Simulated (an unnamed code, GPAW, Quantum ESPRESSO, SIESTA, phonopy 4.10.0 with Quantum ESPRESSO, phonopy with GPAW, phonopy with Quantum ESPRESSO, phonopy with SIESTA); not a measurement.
## LaSc3 (Pm-3m): frozen phonons in the unit cell

Is this structure of LaSc3 (Pm-3m) stable at the zone centre, and do the programs agree?

Method: DFT PBEsol, plane waves, GBRV ultrasoft pseudopotentials (first level), in Quantum ESPRESSO 7.5.

The structure was built from a prototype and need not be the compound's stable phase.

## Step 1: Starting point

The structure is cubic, space group Pm-3m (No. 221). The conventional cell has a = 4.755 Å, b = 4.755 Å, c = 4.755 Å, α = 90.00°, β = 90.00°, γ = 90.00°. Nearest to La lie 12 Sc at 3.36 Å. Sc has 4 La at 3.36 Å and 8 Sc at 3.36 Å nearest. Farther neighbours are not listed.

As a file:

```cif
data_structure
_symmetry_space_group_name_H-M 'P 1'
_symmetry_Int_Tables_number 1
_cell_length_a 4.7551
_cell_length_b 4.7551
_cell_length_c 4.7551
_cell_angle_alpha 90.000
_cell_angle_beta 90.000
_cell_angle_gamma 90.000
_cell_volume 107.52
loop_
_atom_site_label
_atom_site_type_symbol
_atom_site_fract_x
_atom_site_fract_y
_atom_site_fract_z
_atom_site_occupancy
La1 La 0.00000 0.00000 0.00000 1
Sc2 Sc 0.00000 0.50000 0.50000 1
Sc3 Sc 0.50000 0.00000 0.50000 1
Sc4 Sc 0.50000 0.50000 0.00000 1
```

## Step 2: A first look

A cheap run with smearing and empty bands tells whether the crystal has a gap, which sets the smearing width and the k meshes later on.

This step: DFT PBEsol, scalar-relativistic, plane waves, PAW; PAW set soft_1 (unnamed code).

Input file input.yaml:

```yaml
crystal:
  lattice:
    - [4.75513756, 0.0, 0.0]
    - [0.0, 4.75513756, 0.0]
    - [0.0, 0.0, 4.75513756]
  atoms:
    - { symbol: La, position: [0.0, 0.0, 0.0] }
    - { symbol: Sc, position: [0.0, 0.5, 0.5] }
    - { symbol: Sc, position: [0.5, 0.0, 0.5] }
    - { symbol: Sc, position: [0.5, 0.5, 0.0] }
kpoints:
  mp_grid: { grid: [4, 4, 4] }
hamiltonian:
  xc: pbesol
  pseudopotentials: { kind: paw, paw: { folder: soft_1 }, xc_functional: pbe }
scf:
  occupations: { method: gaussian, width: 0.1 }
output:
  forces: true
  stress: true
  eigenvalues: true
```

Started as:

```
$ dft run input.yaml --threads 4 --pin off --max-ram 9216MiB --backend cpu --events-out ev --progress --plain --runs-dir out
```

Numbers of over 12 decimals in the logs are rounded to 6 here.

Output:

```text
Engine: dft, aarch64-unknown-linux-gnu
Pseudopotentials: kind: paw
Pseudopotential: La, paw, valence charge 11, recommended cutoff 420 eV (normal), soft_1/La.paw
Pseudopotential: Sc, paw, valence charge 11, recommended cutoff 420 eV (normal), soft_1/Sc.paw
Functional definition: PBEsol
  exchange = pbesol_x
  correlation = pbesol_c
Crystal: 4 atoms, lattice volume = 107.520 Å³
Basis set: ecut = 420 eV, 2103 PW (Γ), exchange–correlation on 64×64×64 points (8 copies of the dense FFT grid, shifted against one another)
Bands: 27, of which v1, the nominal top of the filled ones, is band 22 counted from 1 (21 counted from 0)
Symmetry: 48 space group operations
Space group: Pm-3m (ITA 221), of the structure as read, at distance tolerance 4.8e-5 Å
k-points: 10 of 64
Non-local potential: La, projectors of the file, l = 0: 3, l = 1: 2, l = 2: 2, l = 3: 3
[...]
Σ components = -12495.256681   (vs F -12495.256681, Δ=0.00e0)
--- Forces (eV/Å), atoms counted from 1 ---
  atom   1  La    -0.00000000     0.00000000     0.00000000
  atom   2  Sc     0.00000000    -0.00000000    -0.00000000
  atom   3  Sc     0.00000000    -0.00000000    -0.00000000
  atom   4  Sc     0.00000000    -0.00000000     0.00000000
  max |Σ_I F_I| component: 4.59e-29 eV/Å
--- Stress (GPa, compression-positive) ---
       -1.017341       0.000000       0.000000
        0.000000      -1.017341       0.000000
        0.000000       0.000000      -1.017341
  P = ⅓ Tr σ = -1.0173 GPa (-10.173 kbar)
--- Band table (eV; the first three rows and the last of 10) ---
  k-point 0: bands = [... 18 lower, 7.9502, 8.9584, 9.1276, 9.1276, 9.1276, 11.4770, 11.4770, 11.4770, ... 1 higher]
  k-point 1: bands = [... 18 lower, 8.3089, 9.1302, 9.3823, 9.3908, 9.3908, 10.9706, 11.3453, 11.3453, ... 1 higher]
  k-point 2: bands = [... 18 lower, 8.8076, 9.6815, 9.8870, 9.8870, 10.0365, 10.1240, 10.5866, 10.5866, ... 1 higher]
  k-point 9: bands = [... 18 lower, 7.8171, 9.2541, 9.9070, 11.2392, 11.2392, 11.2392, 11.4035, 11.4035, ... 1 higher]
[key lines of the parts left out:]
SCF converged after 8 iterations
Free energy (F): -12495.256681 eV
Fermi energy:    9.955876 eV
```

The job ended after 0.69 s (4 threads of Arm Neoverse V2, shared host; peak memory 0.41 GiB).

Worked out from the results:

```
pressure          : -1.017 GPa
volume per atom   : 26.88 Å³
gap on the k-mesh : 0 eV
```

No gap opens on this mesh, so smearing is kept; the start stands at -1.0 GPa.

## Step 3: Relaxing the cell, Quantum ESPRESSO PBEsol

A level has its own equilibrium cell, which is sought here; levels that aren't relaxed below take the first one's cell. Plane waves with GBRV ultrasoft potentials: the basis doesn't move with the atoms and converges with the cutoff.

This step: DFT PBEsol, plane waves, GBRV ultrasoft pseudopotentials (Quantum ESPRESSO 7.5).

Input file relax.py:

```python
import os
import numpy as np
from ase.io import read, write
from ase.calculators.espresso import Espresso, EspressoProfile
from ase.constraints import FixSymmetry
from ase.optimize import BFGS
from ase.filters import FrechetCellFilter

def calculator(label):
    return Espresso(profile=EspressoProfile(command='mpirun -n 4 pw.x -nk 4', pseudo_dir=os.path.abspath('pseudo')), directory=label,
                    pseudopotentials={'La': 'La.upf', 'Sc': 'Sc.upf'}, kpts=(10, 10, 10),
                    input_data=dict(ecutwfc=54.0, ecutrho=324.0, occupations='smearing', smearing='fd', degauss=0.00735, conv_thr=1e-10,
                                    mixing_beta=0.7, electron_maxstep=200, tprnfor=True, tstress=True, disk_io='none'))

atoms = read('POSCAR')
atoms.set_constraint(FixSymmetry(atoms, symprec=1e-3))
atoms.calc = calculator('relax')
opt = BFGS(FrechetCellFilter(atoms), trajectory='relax.traj')
if not opt.run(fmax=0.002, steps=80):
    raise RuntimeError('relaxation not converged')
print('cell', atoms.cell.cellpar().round(4), 'volume per atom', round(atoms.get_volume() / len(atoms), 4))
```

Input file POSCAR:

```
La Sc
 1.0000000000000000
     4.7551375599999997    0.0000000000000000    0.0000000000000000
     0.0000000000000000    4.7551375599999997    0.0000000000000000
     0.0000000000000000    0.0000000000000000    4.7551375599999997
 La  Sc 
   1   3
Direct
  0.0000000000000000  0.0000000000000000  0.0000000000000000
  0.0000000000000000  0.4999999999999999  0.4999999999999999
  0.4999999999999999  0.0000000000000000  0.4999999999999999
  0.4999999999999999  0.4999999999999999  0.0000000000000000
```

Started as:

```
$ python relax.py
```

Output:

```text
[clock times left out]
Step          Energy          fmax
BFGS:    0    -5236.857036        0.153436
BFGS:    1    -5236.857978        0.141308
BFGS:    2    -5236.863087        0.000701
cell [ 4.7223  4.7223  4.7223 90.     90.     90.    ] volume per atom 26.3267
```

The steps of the relaxation:

| step | energy less that of the first step (eV) | volume (Å³) |
| --- | --- | --- |
| 1 | 0.0000 | 107.52 |
| 2 | -0.0009 | 107.34 |
| 3 | -0.0061 | 105.31 |

| conventional cell, symmetrised | before | after | change |
| --- | --- | --- | --- |
| a (Å) | 4.755 | 4.722 | -0.7 % |
| b (Å) | 4.755 | 4.722 | -0.7 % |
| c (Å) | 4.755 | 4.722 | -0.7 % |
| volume (Å³/atom) | 26.88 | 26.33 | -2.1 % |

Final coordinates:

```
CELL_PARAMETERS angstrom
4.72229 0.00000 0.00000
0.00000 4.72229 0.00000
0.00000 0.00000 4.72229
ATOMIC_POSITIONS crystal
La 0.00000 0.00000 0.00000
Sc 0.00000 0.50000 0.50000
Sc 0.50000 0.00000 0.50000
Sc 0.50000 0.50000 0.00000
```

Worked out from the results:

- volume per atom: 26.33 Å³

The cutoff is raised for this step, since the stress converges more slowly than the forces and a low one would shrink the cell.

## Step 4: Forces on displaced atoms, Quantum ESPRESSO PBEsol (own cell)

At the zone centre all cells move alike, so single atoms of the unit cell are moved, by 0.02 Å along the few directions that symmetry leaves unlike.

Input file forces.py:

```python
import os
import numpy as np
from ase.io import read, write
from ase.calculators.espresso import Espresso, EspressoProfile
from glob import glob

def calculator(label):
    return Espresso(profile=EspressoProfile(command='mpirun -n 4 pw.x -nk 4', pseudo_dir=os.path.abspath('pseudo')), directory=label,
                    pseudopotentials={'La': 'La.upf', 'Sc': 'Sc.upf'}, kpts=(10, 10, 10),
                    input_data=dict(ecutwfc=40.0, ecutrho=240.0, occupations='smearing', smearing='fd', degauss=0.00735, conv_thr=1e-10,
                                    mixing_beta=0.7, electron_maxstep=200, tprnfor=True, tstress=False, disk_io='none'))

forces = []
for name in sorted(glob('POSCAR-*')):
    atoms = read(name, format='vasp')
    atoms.calc = calculator(name.replace('POSCAR', 'disp'))
    forces.append(atoms.get_forces())
    print(name, 'energy', round(atoms.get_potential_energy(), 6), 'eV  largest force', round(float(abs(forces[-1]).max()), 5), 'eV/A', flush=True)
np.save('forces.npy', np.array(forces))
```

Input file POSCAR:

```
La Sc
 1.0000000000000000
     4.7222860000000004    0.0000000000000000    0.0000000000000000
     0.0000000000000000    4.7222860000000004    0.0000000000000000
     0.0000000000000000    0.0000000000000000    4.7222860000000004
 La  Sc 
   1   3
Direct
  0.0000000000000000  0.0000000000000000  0.0000000000000000
  0.0000000000000000  0.5000000000000000  0.5000000000000000
  0.5000000000000000  0.0000000000000000  0.5000000000000000
  0.5000000000000000  0.5000000000000000  0.0000000000000000
```

Input file displace.py:

```python
import phonopy
from phonopy.interface.calculator import read_crystal_structure, write_supercells_with_displacements

cell, info = read_crystal_structure('POSCAR', interface_mode='vasp')
ph = phonopy.Phonopy(cell, supercell_matrix=[1, 1, 1], primitive_matrix='P')
ph.generate_displacements(distance=0.02)
write_supercells_with_displacements('vasp', ph.supercell, ph.supercells_with_displacements)
ph.save('phonopy_disp.yaml')
print(len(ph.supercells_with_displacements), 'displaced supercells of', len(ph.supercell), 'atoms')
```

Started as:

```
$ python displace.py
$ python forces.py
```

Output:

```text
POSCAR-001 energy -5236.851068 eV  largest force 0.06379 eV/A
POSCAR-002 energy -5236.851007 eV  largest force 0.05345 eV/A
```

The largest force components lie between 0.053 and 0.064 eV/Å. The forces are taken at 40 Ry, well under the cutoff of the relaxation, so they carry a larger basis error.

## Step 5: Force constants by phonopy, Quantum ESPRESSO PBEsol (own cell)

Forces over shifts give the constants, symmetry fills in the rest, and the drift of the forces is removed so that the acoustic modes vanish at Γ.

Input file phonons.py:

```python
import numpy as np
import phonopy

ph = phonopy.load('phonopy_disp.yaml', produce_fc=False, is_nac=False)
f = np.load('forces.npy')
ph.forces = f - f.mean(axis=1, keepdims=True)
ph.produce_force_constants()
ph.symmetrize_force_constants()
ph.run_qpoints([[0, 0, 0]])
print('THz', np.round(ph.qpoints.frequencies[0], 3))
ph.set_irreps([0, 0, 0], degeneracy_tolerance=0.05)
ph.show_irreps()
```

Started as:

```
$ python phonons.py
```

Output:

```text
THz [-0.     0.     0.     3.375  3.375  3.375  4.824  4.824  4.824  5.425
  5.425  5.425]

-------------------------------
  Irreducible representations
-------------------------------
q-point: [0. 0. 0.]
Point group: m-3m
Point group at q-point: m-3m

Original rotation matrices:

     1         2         3         4         5         6
 --------  --------  --------  --------  --------  --------
  1  0  0  -1  0  0   0 -1  0   0  1  0  -1  0  0   1  0  0
  0  1  0   0 -1  0   1  0  0  -1  0  0   0 -1  0   0  1  0
  0  0  1   0  0 -1   0  0  1   0  0 -1   0  0  1   0  0 -1

     7         8         9        10        11        12
 --------  --------  --------  --------  --------  --------
  0  1  0   0 -1  0   1  0  0  -1  0  0   0 -1  0   0  1  0
 -1  0  0   1  0  0   0 -1  0   0  1  0  -1  0  0   1  0  0
  0  0  1   0  0 -1   0  0 -1   0  0  1   0  0 -1   0  0  1

    13        14        15        16        17        18
 --------  --------  --------  --------  --------  --------
 -1  0  0   1  0  0   0  1  0   0 -1  0   0  0  1   0  0 -1
  0  1  0   0 -1  0   1  0  0  -1  0  0   1  0  0  -1  0  0
  0  0 -1   0  0  1   0  0 -1   0  0  1   0  1  0   0 -1  0

    19        20        21        22        23        24
 --------  --------  --------  --------  --------  --------
  0  0  1   0  0 -1   0  0  1   0  0 -1   0  0  1   0  0 -1
  0 -1  0   0  1  0  -1  0  0   1  0  0   0  1  0   0 -1  0
  1  0  0  -1  0  0   0 -1  0   0  1  0  -1  0  0   1  0  0

    25        26        27        28        29        30
 --------  --------  --------  --------  --------  --------
  0  0 -1   0  0  1   0  0 -1   0  0  1   0  0 -1   0  0  1
  1  0  0  -1  0  0   0 -1  0   0  1  0  -1  0  0   1  0  0
  0 -1  0   0  1  0  -1  0  0   1  0  0   0  1  0   0 -1  0

    31        32        33        34        35        36
 --------  --------  --------  --------  --------  --------
  0  0 -1   0  0  1   0  1  0   0 -1  0   1  0  0  -1  0  0
[...]
37        38        39        40        41        42
 --------  --------  --------  --------  --------  --------
[...]
43        44        45        46        47        48
 --------  --------  --------  --------  --------  --------
[...]
Transformation matrix:

 1.000  0.000  0.000
 0.000  1.000  0.000
 0.000  0.000  1.000

Rotation matrices after transformation matrix:

     E         i        C4        S4       C4^2       sgh
 --------  --------  --------  --------  --------  --------
[...]
C4        S4       C4^2       sgh       C2        sgd
 --------  --------  --------  --------  --------  --------
[...]
C4^2       sgh       C2        sgd       C3        S6
 --------  --------  --------  --------  --------  --------
[...]
C2        sgd       C3        S6        C4        S4
 --------  --------  --------  --------  --------  --------
[...]
C3        S6        C2        sgd       C3        S6
 --------  --------  --------  --------  --------  --------
[...]
C4        S4        C3        S6        C4        S4
 --------  --------  --------  --------  --------  --------
[...]
0  1  0   0 -1  0   0  0  1   0  0 -1   0  0  1   0  0 -1
  1  0  0  -1  0  0   1  0  0  -1  0  0   0 -1  0   0  1  0

    C3        S6        C2        sgd       C3        S6
 --------  --------  --------  --------  --------  --------
  0 -1  0   0  1  0  -1  0  0   1  0  0   0 -1  0   0  1  0
  0  0  1   0  0 -1   0  0  1   0  0 -1   0  0 -1   0  0  1
 -1  0  0   1  0  0   0  1  0   0 -1  0   1  0  0  -1  0  0

    C2        sgd       C3        S6        C4        S4
 --------  --------  --------  --------  --------  --------
 -1  0  0   1  0  0   0  1  0   0 -1  0   1  0  0  -1  0  0
  0  0 -1   0  0  1   0  0 -1   0  0  1   0  0 -1   0  0  1
  0 -1  0   0  1  0  -1  0  0   1  0  0   0  1  0   0 -1  0

Character table:

  1 (  -0.000): T1u
    ( 3,   0.0) ( 3, 180.0) ( 1,   0.0) ( 1, 180.0) ( 1, 180.0) ( 1,   0.0)
    ( 1,   0.0) ( 1, 180.0) ( 1, 180.0) ( 1,   0.0) ( 1, 180.0) ( 1,   0.0)
    ( 1, 180.0) ( 1,   0.0) ( 1, 180.0) ( 1,   0.0) ( 0,   0.0) ( 0,   0.0)
    ( 1, 180.0) ( 1,   0.0) ( 0,   0.0) ( 0,   0.0) ( 1,   0.0) ( 1, 180.0)
    ( 0,   0.0) ( 0,   0.0) ( 1, 180.0) ( 1,   0.0) ( 0,   0.0) ( 0,   0.0)
    ( 1,   0.0) ( 1, 180.0) ( 0,   0.0) ( 0,   0.0) ( 1,   0.0) ( 1, 180.0)
    ( 0,   0.0) ( 0,   0.0) ( 1, 180.0) ( 1,   0.0) ( 0,   0.0) ( 0,   0.0)
    ( 1, 180.0) ( 1,   0.0) ( 0,   0.0) ( 0,   0.0) ( 1,   0.0) ( 1, 180.0)

  4 (   3.375): T1u
    ( 3,   0.0) ( 3, 180.0) ( 1,   0.0) ( 1, 180.0) ( 1, 180.0) ( 1,   0.0)
    ( 1,   0.0) ( 1, 180.0) ( 1, 180.0) ( 1,   0.0) ( 1, 180.0) ( 1,   0.0)
    ( 1, 180.0) ( 1,   0.0) ( 1, 180.0) ( 1,   0.0) ( 0,   0.0) ( 0,   0.0)
    ( 1, 180.0) ( 1,   0.0) ( 0,   0.0) ( 0,   0.0) ( 1,   0.0) ( 1, 180.0)
    ( 0,   0.0) ( 0,   0.0) ( 1, 180.0) ( 1,   0.0) ( 0,   0.0) ( 0,   0.0)
    ( 1,   0.0) ( 1, 180.0) ( 0,   0.0) ( 0,   0.0) ( 1,   0.0) ( 1, 180.0)
    ( 0,   0.0) ( 0,   0.0) ( 1, 180.0) ( 1,   0.0) ( 0,   0.0) ( 0,   0.0)
    ( 1, 180.0) ( 1,   0.0) ( 0,   0.0) ( 0,   0.0) ( 1,   0.0) ( 1, 180.0)

  7 (   4.824): T1u
[...]
10 (   5.425): T2u
    ( 3,   0.0) ( 3, 180.0) ( 1, 180.0) ( 1,   0.0) ( 1, 180.0) ( 1,   0.0)
    ( 1, 180.0) ( 1,   0.0) ( 1, 180.0) ( 1,   0.0) ( 1,   0.0) ( 1, 180.0)
    ( 1, 180.0) ( 1,   0.0) ( 1,   0.0) ( 1, 180.0) ( 0,   0.0) ( 0,   0.0)
    ( 1,   0.0) ( 1, 180.0) ( 0,   0.0) ( 0,   0.0) ( 1, 180.0) ( 1,   0.0)
    ( 0,   0.0) ( 0,   0.0) ( 1,   0.0) ( 1, 180.0) ( 0,   0.0) ( 0,   0.0)
    ( 1, 180.0) ( 1,   0.0) ( 0,   0.0) ( 0,   0.0) ( 1, 180.0) ( 1,   0.0)
    ( 0,   0.0) ( 0,   0.0) ( 1,   0.0) ( 1, 180.0) ( 0,   0.0) ( 0,   0.0)
    ( 1,   0.0) ( 1, 180.0) ( 0,   0.0) ( 0,   0.0) ( 1, 180.0) ( 1,   0.0)
```

Numbers from this step:

```
highest optical zone-centre mode (no LO-TO term) : 180.9 cm⁻¹
lowest optical zone-centre mode                  : 112.6 cm⁻¹
```

No LO-TO term; unit eigenvectors of the mass-weighted matrix. The modes at Γ (shares of kinetic energy by element, %):

| mode | frequency (cm⁻¹) | symmetry | La % | Sc % |
| --- | --- | --- | --- | --- |
| 1 | 0.0 | T1u | 51 | 49 |
| 2 | 0.0 | T1u | 51 | 49 |
| 3 | 0.0 | T1u | 51 | 49 |
| 4 | 112.6 | T1u | 49 | 51 |
| 5 | 112.6 | T1u | 49 | 51 |
| 6 | 112.6 | T1u | 49 | 51 |
| 7 | 160.9 | T1u | 0 | 100 |
| 8 | 160.9 | T1u | 0 | 100 |
| 9 | 160.9 | T1u | 0 | 100 |
| 10 | 180.9 | T2u | 0 | 100 |
| 11 | 180.9 | T2u | 0 | 100 |
| 12 | 180.9 | T2u | 0 | 100 |

Displacements in mode 4 (112.6 cm⁻¹), the largest set to 1:
```
La1  0.01 -0.12  0.96
Sc2 -0.01  0.13 -0.98
Sc3 -0.01  0.13 -0.98
Sc4 -0.01  0.13 -1.00
```

Displacements in mode 10 (180.9 cm⁻¹), the largest set to 1:
```
La1  0.00  0.00  0.00
Sc2  0.00  0.42 -0.44
Sc3 -1.00  0.00  0.44
Sc4  1.00 -0.42  0.00
```

The lowest optical mode at Γ lies at 113 cm⁻¹.

## Step 6: The level's own cell, GPAW LDA

A level has its own equilibrium cell, which is sought here; levels that aren't relaxed below take the first one's cell. Plane waves don't move with the atoms and converge with the cutoff; the PAW setups add fixed atomic parts.

This step: DFT LDA, scalar-relativistic, plane waves, GPAW PAW setups (GPAW 26.7.0).

Input file relax.py:

```python
import os
import numpy as np
from ase.io import read, write
from gpaw import GPAW, PW, FermiDirac
from ase.constraints import FixSymmetry
from ase.optimize import BFGS
from ase.filters import FrechetCellFilter

def calculator(label):
    return GPAW(mode=PW(650), xc='LDA', kpts={'size': (10, 10, 10), 'gamma': True}, occupations=FermiDirac(0.1),
                convergence={'forces': 1e-4, 'density': 1e-7}, maxiter=200, txt=label + '.txt')

atoms = read('POSCAR')
atoms.set_constraint(FixSymmetry(atoms, symprec=1e-3))
atoms.calc = calculator('relax')
opt = BFGS(FrechetCellFilter(atoms), trajectory='relax.traj')
if not opt.run(fmax=0.002, steps=80):
    raise RuntimeError('relaxation not converged')
print('cell', atoms.cell.cellpar().round(4), 'volume per atom', round(atoms.get_volume() / len(atoms), 4))
```

POSCAR is that of step 4.

Started as:

```
$ mpirun -n 4 gpaw python relax.py
```

Output:

```text
[clock times left out]
Step          Energy          fmax
BFGS:    0      -20.760165        0.366909
BFGS:    1      -20.765675        0.338663
BFGS:    2      -20.796530        0.009677
BFGS:    3      -20.796567        0.000275
cell [ 4.6446  4.6446  4.6446 90.     90.     90.    ] volume per atom 25.0489
cell [ 4.6446  4.6446  4.6446 90.     90.     90.    ] volume per atom 25.0489
cell [ 4.6446  4.6446  4.6446 90.     90.     90.    ] volume per atom 25.0489
cell [ 4.6446  4.6446  4.6446 90.     90.     90.    ] volume per atom 25.0489
```

Relaxation path:

| step | energy less that of the first step (eV) | volume (Å³) |
| --- | --- | --- |
| 1 | 0.0000 | 105.31 |
| 2 | -0.0055 | 104.89 |
| 3 | -0.0364 | 100.06 |
| 4 | -0.0364 | 100.20 |

| conventional cell, symmetrised | before | after | change |
| --- | --- | --- | --- |
| a (Å) | 4.722 | 4.645 | -1.6 % |
| b (Å) | 4.722 | 4.645 | -1.6 % |
| c (Å) | 4.722 | 4.645 | -1.6 % |
| volume (Å³/atom) | 26.33 | 25.05 | -4.9 % |

Final coordinates:

```cif
data_structure
_symmetry_space_group_name_H-M 'P 1'
_symmetry_Int_Tables_number 1
_cell_length_a 4.6446
_cell_length_b 4.6446
_cell_length_c 4.6446
_cell_angle_alpha 90.000
_cell_angle_beta 90.000
_cell_angle_gamma 90.000
_cell_volume 100.20
loop_
_atom_site_label
_atom_site_type_symbol
_atom_site_fract_x
_atom_site_fract_y
_atom_site_fract_z
_atom_site_occupancy
La1 La 0.00000 0.00000 0.00000 1
Sc2 Sc 0.00000 0.50000 0.50000 1
Sc3 Sc 0.50000 0.00000 0.50000 1
Sc4 Sc 0.50000 0.50000 0.00000 1
```

Worked out from the results:

```
volume per atom : 25.05 Å³
```

Its volume is 4.9 % below that of the first level. The cutoff is raised for this step, since the stress converges more slowly than the forces and a low one would shrink the cell.

[end of part 1 of 3]

[Host names and launcher messages were left out of these logs when they were recorded.]

[Logs are printed without paths, hosts, clocks, repeated set-up lines and the standing remarks that a program may print on its own settings, such as how far it seeks lower states.]

[Hosts, paths, dates, database ids (printed as entryN), source tags and the programs' standing remarks are cut or masked in the printed files.]
